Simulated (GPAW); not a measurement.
# Core-hole calculation of the Si K edge in diamond-type (Si)₁₋ₓ(Ge)ₓ at x = 0.875

What does the Si K edge look like in diamond-type (Si)₁₋ₓ(Ge)ₓ at x = 0.875?

Method: X-ray absorption from dipole matrix elements to empty bands, plane-wave PAW LDA, in GPAW 26.7.0.

### Step 1. The structure

The cell holds 16 atoms: 14 Ge and 2 Si. Its edges and angles: a = 7.961 Å, b = 7.961 Å, c = 7.961 Å, α = 60.0°, β = 60.0°, γ = 60.0°. 16-atom diamond-type cell, 14 of 16 Si sites taken by Ge at random, lattice constants typed for the ends and interpolated (Vegard).

### Step 2. Relaxation

Bond lengths around the absorber set the edge shape, so the atoms are relaxed before any spectrum.

The input, relax.py:

```python
import numpy as np
from ase import Atoms
from ase.parallel import parprint, paropen
from gpaw import GPAW, PW, FermiDirac, Mixer, MixerDif, setup_paths
from ase.optimize import BFGS

atoms = Atoms('Ge6SiGe7SiGe',
    cell=[[0, 5.629625, 5.629625],
     [5.629625, 0, 5.629625],
     [5.629625, 5.629625, 0]],
    scaled_positions=[[0.002045, 0.003067, 0.003035],
     [0.12569, 0.121819, 0.126946],
     [0.000232, 0.000045, 0.49959],
     [0.120938, 0.125052, 0.625089],
     [0.999819, 0.50066, 0.000438],
     [0.127994, 0.624489, 0.12397],
     [0.997325, 0.495198, 0.499726],
     [0.121251, 0.625906, 0.619758],
     [0.501941, 0.998931, 0.000233],
     [0.624648, 0.120406, 0.124603],
     [0.502172, 0.999762, 0.498318],
     [0.627373, 0.127307, 0.626169],
     [0.498958, 0.497834, 0.999276],
     [0.624194, 0.623122, 0.124081],
     [0.501387, 0.500032, 0.500678],
     [0.622048, 0.625719, 0.626509]],
    pbc=True)
atoms.calc = GPAW(legacy_gpaw=True, mode=PW(400, force_complex_dtype=True), xc='LDA', setups={},
    kpts={'size': (3, 3, 3), 'gamma': True}, occupations=FermiDirac(0.08),
    charge=0, mixer=Mixer(0.1, 5, 50), maxiter=150,
    convergence={'density': 0.0001, 'eigenstates': 1e-6}, txt='relax.txt')
steps = []
opt = BFGS(atoms, logfile='-')
opt.attach(lambda: steps.append([atoms.get_potential_energy(), float(np.linalg.norm(atoms.get_forces(), axis=1).max())]))
done = opt.run(fmax=0.05, steps=30)
out = dict(done=bool(done), steps=steps, frac=atoms.get_scaled_positions().tolist())
import json
with paropen('out.json', 'w') as f:
    json.dump(out, f)
```

Launch:

```bash
$ OMP_NUM_THREADS=1 mpirun -n 4 gpaw python relax.py
```

Numbers of over 12 decimals in the logs are rounded to 6 here.

The program printed:

```text
Input parameters:
  convergence: {density: 0.0001,
                eigenstates: 1e-06}
  kpts: {gamma: True,
         size: (3, 3, 3)}
  maxiter: 150
  mixer: {backend: pulay,
          beta: 0.1,
          method: separate,
          nmaxold: 5,
          weight: 50}
  mode: {ecut: 400.0,
         force_complex_dtype: True,
         name: pw}
  occupations: {fixmagmom: False,
                name: fermi-dirac,
[...]
No difference between direct/indirect transitions

Forces in eV/Ang:
[...]
14 Si   -0.01337    0.02359    0.00022
 15 Ge   -0.01414    0.00486   -0.01269
Step     Time          Energy          fmax
BFGS:    0 02:21:25      -84.005333        0.721040
BFGS:    1 02:21:41      -84.048391        0.495964
BFGS:    2 02:21:59      -84.105271        0.121435
BFGS:    3 02:22:11      -84.106802        0.110903
BFGS:    4 02:22:26      -84.109169        0.042813
[key lines of the parts left out:]
Converged after 8 iterations.
Dipole moment: (-24.143373, -25.076439, -24.653449) |e|*Ang
Free energy:    -84.109169
Fermi level: 5.67148
```

Run time: 93 s. Hardware: 4 MPI ranks of Arm Neoverse V2, shared host; peak memory 0.31 GiB.

In 4 steps the energy fell by 104 meV (energies extrapolated to zero smearing) and the largest force to 0.043 eV/Å. Atom 8 (Ge; the text counts from 1, the script from 0) is among those that moved most, by 0.04 Å.

### Step 3. Ground state of the crystal

A plain self-consistent run shows whether there is a gap, which decides the set-up of the core-hole run.

The input, scf.py:

```python
import numpy as np
from ase import Atoms
from ase.parallel import parprint, paropen
from gpaw import GPAW, PW, FermiDirac, Mixer, MixerDif, setup_paths
from gpaw.test import gen
setup_paths.insert(0, '.')
gen('Si', name='nch1s', xcname='LDA', corehole=(1, 0, 0), write_xml=True)
from gpaw.mpi import world
world.barrier()

atoms = Atoms('Ge6SiGe7SiGe',
    cell=[[0, 5.629625, 5.629625],
     [5.629625, 0, 5.629625],
     [5.629625, 5.629625, 0]],
    scaled_positions=[[0.0008809, 0.0003607, 0.0010795],
     [0.1261568, 0.1260353, 0.1254926],
     [0.0002292, 0.9983659, 0.5004628],
     [0.1236348, 0.1272695, 0.6245889],
     [0.0004181, 0.5008243, 0.9982803],
     [0.1235715, 0.6238666, 0.1284044],
     [0.9978861, 0.4980287, 0.4989419],
     [0.1262041, 0.6203995, 0.6204402],
     [0.5011411, 0.9974876, 0.9999341],
     [0.6259773, 0.1222615, 0.1255067],
     [0.4998974, 0.0013339, 0.5004079],
     [0.6237771, 0.1306427, 0.6233955],
     [0.5001926, 0.4970674, 0.0004148],
     [0.6240525, 0.6208982, 0.129121],
     [0.4982181, 0.5012275, 0.499607],
     [0.6257656, 0.6232999, 0.6223344]],
    pbc=True)
atoms.calc = calc = GPAW(legacy_gpaw=True, mode=PW(400, force_complex_dtype=True), xc='LDA', setups={6: 'nch1s'},
    kpts={'size': (3, 3, 3), 'gamma': True}, occupations=FermiDirac(0.05),
    charge=0, mixer=Mixer(0.1, 5, 50), maxiter=150,
    convergence={'density': 0.0001, 'eigenstates': 1e-6}, txt='scf.txt')
energy = atoms.get_potential_energy() + calc.get_reference_energy()
ef = calc.get_fermi_level()
out = dict(energy=energy, fermi=ef, forces=atoms.get_forces().tolist())
parprint(f'all-electron energy {energy:.4f} eV, Fermi level {ef:.4f} eV')
ev = np.array([[calc.get_eigenvalues(k, s) for k in range(len(calc.get_ibz_k_points()))] for s in range(calc.get_number_of_spins())])
out['homo'], out['lumo'], out['counts'] = ev[ev < ef].max(), ev[ev > ef].min(), sorted(set((ev < ef).sum((0, 2)).tolist()))
out['filled'] = (ev[:, 0] < ef).sum(1).tolist()
import json
with paropen('out.json', 'w') as f:
    json.dump(out, f)
```

Launch:

```bash
$ OMP_NUM_THREADS=1 mpirun -n 4 gpaw python scf.py
```

The program printed:

```text
Input parameters:
  convergence: {density: 0.0001,
                eigenstates: 1e-06}
  kpts: {gamma: True,
         size: (3, 3, 3)}
  maxiter: 150
  mixer: {backend: pulay,
          beta: 0.1,
          method: separate,
          nmaxold: 5,
          weight: 50}
  mode: {ecut: 400.0,
         force_complex_dtype: True,
         name: pw}
  occupations: {fixmagmom: False,
                name: fermi-dirac,
                width: 0.05}
  setups: {6: nch1s}

Initialize ...

[... PAW data sets ...]

Reference energy: -813966.874374  # eV

Spin-paired calculation

[... convergence settings ...]
Symmetries present (total): 1
  [... symmetry matrices ...]

27 k-points: 3 x 3 x 3 Monkhorst-Pack grid
14 k-points in the irreducible part of the Brillouin zone
       k-points in crystal coordinates                weights
   0:     0.00000000    0.00000000    0.00000000          1/27
   1:     0.00000000    0.00000000    0.33333333          2/27
   2:     0.00000000    0.33333333   -0.33333333          2/27
   3:     0.00000000    0.33333333    0.00000000          2/27
   4:     0.00000000    0.33333333    0.33333333          2/27
   5:     0.33333333   -0.33333333   -0.33333333          2/27
   6:     0.33333333   -0.33333333    0.00000000          2/27
   7:     0.33333333   -0.33333333    0.33333333          2/27
   8:     0.33333333    0.00000000   -0.33333333          2/27
   9:     0.33333333    0.00000000    0.00000000          2/27
          ...
  13:     0.33333333    0.33333333    0.33333333          2/27

Wave functions: Plane wave expansion
  Cutoff energy: 400.000 eV
  Number of coefficients (min, max): 6423, 6481
  Pulay-stress correction: 0.000000 eV/Ang^3 (de/decut=0.000000)
  Using FFTW library
  Wavefunction extrapolation:
    Improved wavefunction reuse through dual PAW basis

Occupation numbers: Fermi-Dirac:
  width: 0.0500  # eV

Eigensolver
   Davidson(niter=2)

Densities:
  Coarse grid: 40*40*40 grid
  Fine grid: 80*80*80 grid
  Total Charge: 0.000000

Density mixing:
  Method: separate
  Backend: pulay
  Linear mixing parameter: 0.1
  old densities: 5
  Width of damping distribution: 1.1
  Damping of long wavelength oscillations: 50

[... Hamiltonian set-up ...]
Number of atoms: 16
Number of atomic orbitals: 64
Number of bands in calculation: 43
Number of valence electrons: 64
Bands to converge: occupied

... initialized

Initializing position-dependent things.

Density initialized from atomic densities
Creating initial wave functions:
  43 bands from LCAO basis set

                          Si            Ge

                             Ge

                    Ge
                        Si
                      Ge
                Ge           Ge
             Ge   Ge       Ge  Ge
                  Ge

                    Ge

           Ge

       Ge

Atomic positions and initial magnetic moments

Positions:
   0 Ge     0.008108    0.011036    0.006990    ( 0.0000,  0.0000,  0.0000)
   1 Ge     1.416008    1.416692    1.419747    ( 0.0000,  0.0000,  0.0000)
   2 Ge     8.437844    2.818708    5.621716    ( 0.0000,  0.0000,  0.0000)
   3 Ge     4.232681    4.212219    1.412497    ( 0.0000,  0.0000,  0.0000)
   4 Ge     8.439397    5.622297    2.821807    ( 0.0000,  0.0000,  0.0000)
   5 Ge     4.235004    1.418530    4.207796    ( 0.0000,  0.0000,  0.0000)
   6 Si     5.612571    8.426580    8.421439    ( 0.0000,  0.0000,  0.0000)
[...]
13 Ge     4.222327    4.240084    7.008606    ( 0.0000,  0.0000,  0.0000)
  14 Si     5.634323    5.617381    5.626504    ( 0.0000,  0.0000,  0.0000)
  15 Ge     7.012454    7.026335    7.031770    ( 0.0000,  0.0000,  0.0000)

Unit cell:
           periodic     x           y           z      points  spacing
  1. axis:    yes    0.000000    5.629625    5.629625    40     0.1625
  2. axis:    yes    5.629625    0.000000    5.629625    40     0.1625
  3. axis:    yes    5.629625    5.629625    0.000000    40     0.1625

  Lengths:   7.961492   7.961492   7.961492
  Angles:   60.000000  60.000000  60.000000

Effective grid spacing dv^(1/3) = 0.1773

iter:   1   -84.977469
iter:   2   -84.823194   -2.21  -0.88
iter:   3   -84.488999   -1.63  -0.91
iter:   4   -84.217186   -3.10  -1.26
iter:   5   -84.187729   -3.65  -1.55
iter:   6   -84.130132   -3.72  -1.59
iter:   7   -84.096297   -3.36  -1.80
iter:   8   -84.098218   -3.69  -2.58
iter:   9   -84.095581c  -4.50  -2.53
iter:  10   -84.095571c  -5.54  -3.30
iter:  11   -84.095569c  -7.08c -3.55
iter:  12   -84.095571c  -6.94c -3.67
iter:  13   -84.095571c  -6.91c -3.80
iter:  14   -84.095572c  -7.85c -3.89
iter:  15   -84.095573c  -7.66c -4.19c

Converged after 15 iterations.

Dipole moment: (-24.136884, -25.070257, -24.647436) |e|*Ang

Energy contributions relative to reference atoms: (reference = -813966.874374)

Kinetic:       +197.824248
Potential:     -177.472320
External:        +0.000000
XC:            -104.464789
Entropy (-ST):   -0.011012
Local:           +0.022793
SIC:             +0.000000
--------------------------
Free energy:    -84.101079
Extrapolated:   -84.095573

Showing only first 2 kpts
 Kpt  Band  Eigenvalues  Occupancy
  0    30      5.59716    1.66418
  0    31      5.63062    1.43469
  0    32      5.71180    0.66709
  0    33      5.76898    0.27509

  1    30      5.11085    1.99998
  1    31      5.11881    1.99997
  1    32      6.08286    0.00060
  1    33      6.46911    0.00000

Fermi level: 5.67719

Gap: 0.081 eV
Transition (v -> c):
  (s=0, k=0, n=31, [0.00, 0.00, 0.00]) -> (s=0, k=0, n=32, [0.00, 0.00, 0.00])
No difference between direct/indirect transitions

Forces in eV/Ang:
  0 Ge   -0.00847    0.00053   -0.00283
  1 Ge   -0.01950   -0.01164   -0.03441
  2 Ge    0.00602   -0.01000    0.00866
  3 Ge    0.00667   -0.02878    0.01365
  4 Ge    0.00117    0.00430   -0.01838
  5 Ge   -0.01702    0.01670   -0.00868
  6 Si    0.01953    0.02914    0.02545
[...]
13 Ge    0.00753   -0.00807    0.00918
 14 Si   -0.01566    0.02210   -0.00184
 15 Ge   -0.01677    0.00314   -0.01179
Scalar-relativistic atomic LDA calculation for Si (Silicon, Z=14)
Core hole in 1s state (1s occupation: 2.0)
450 radial gridpoints.
|------------------------------------------------|
|------------------------------------------------|
[... the atom generator's iteration count ...]

Energy contributions:
-------------------------
Kinetic:     +289.200818
XC:           -19.595459
Potential:   -558.407745
-------------------------
Total:       -288.802385

state      eigenvalue         ekin         rmax
-----------------------------------------------
1s^2.0 :   -65.348349    92.179850        0.073
2s^2.0 :    -5.098251    13.047377        0.456
2p^6.0 :    -3.513548    12.237934        0.387
3s^2.0 :    -0.399754     1.628943        1.773
3p^2.0 :    -0.152955     1.030438        2.146
-----------------------------------------------
(units: Bohr and Hartree)

Generating PAW setup
Kinetic energy of the core from tauc = 284.492433
Cutoffs:
rc(s)=2.000
rc(p)=2.000
rc(d)=2.000
rc(vbar)=1.800
rc(comp)=2.000
rc(nct)=2.000

Kinetic energy of the core states: 283.882055
Charge: 0.0
Core electrons: 10.0
Valence electrons: 4.0
Pseudo-core charge: 0.185992
Shape function alpha=2.500
Pseudo-electron charge 4.425116
state    eigenvalue         norm
--------------------------------
3s(2) :    -0.399754     1.114161
*s    :     0.600246
3p(2) :    -0.152955     1.005401
*p    :     0.847045
*d    :     0.000000
--------------------------------

Diagonalizing with gridspacing h=0.050

state   all-electron     PAW
-------------------------------
3s:      -0.399754    -0.399911
3p:      -0.152955    -0.153089
*d:                    0.032715
*f:                    0.069217
-------------------------------
all-electron energy -814050.9699 eV, Fermi level 5.6772 eV
```

Wall time 31 s (4 MPI ranks); peak memory 0.31 GiB; 2 min of CPU time.

The mesh shows a gap of only 0.08 eV, so the system is treated as a metal and the core electron is put at the Fermi level (neutral cell).

### Step 4. Reference energy of the cell

The photon energy needs a difference of total energies, so the cell and mesh of the coming hole run are first run without a hole.

Edit scf.py of step 3 so:

```diff
@@ -32,3 +32,3 @@
 atoms.calc = calc = GPAW(legacy_gpaw=True, mode=PW(400, force_complex_dtype=True), xc='LDA', setups={6: 'nch1s'},
-    kpts={'size': (3, 3, 3), 'gamma': True}, occupations=FermiDirac(0.05),
+    kpts={'size': (3, 3, 3), 'gamma': True}, occupations=FermiDirac(0.1),
     charge=0, mixer=Mixer(0.1, 5, 50), maxiter=150,
```

The program printed:

```text
Input parameters:
  convergence: {density: 0.0001,
                eigenstates: 1e-06}
  kpts: {gamma: True,
         size: (3, 3, 3)}
  maxiter: 150
  mixer: {backend: pulay,
          beta: 0.1,
          method: separate,
          nmaxold: 5,
          weight: 50}
  mode: {ecut: 400.0,
         force_complex_dtype: True,
         name: pw}
  occupations: {fixmagmom: False,
                name: fermi-dirac,
[...]
3s(2) :    -0.399754     1.114161
*s    :     0.600246
3p(2) :    -0.152955     1.005401
*p    :     0.847045
*d    :     0.000000
--------------------------------

Diagonalizing with gridspacing h=0.050

state   all-electron     PAW
-------------------------------
3s:      -0.399754    -0.399911
3p:      -0.152955    -0.153089
*d:                    0.032715
*f:                    0.069217
-------------------------------
all-electron energy -814050.9701 eV, Fermi level 5.6624 eV
[key lines of the parts left out:]
Converged after 15 iterations.
Dipole moment: (-24.147669, -25.080038, -24.657165) |e|*Ang
Free energy:    -84.116517
Fermi level: 5.66243
```

Wall time 30 s (4 MPI ranks); peak memory 0.31 GiB; 2 min of CPU time.

Reference energy: -814050.970 eV with the cores included.

[end of part 1 of 3]

[Banner, clock and machine lines of the logs are left out without a mark of their own.]

[Logs are printed without paths, hosts, clocks, repeated set-up lines and the standing remarks that a program may print on its own settings, such as how far it seeks lower states.]

[Hosts, paths, dates, database ids (printed as entryN), source tags and the programs' standing remarks are cut or masked in the printed files.]

[Lists of maxima count a maximum above −3 eV only where it reaches 4 % of the highest in the window and stands out from its surroundings by 2 % of it (1.5 % where it reaches 55 %); shoulders and weaker maxima are passed over, and of the rest the first, up to two pre-edge ones and the few strongest are named.]
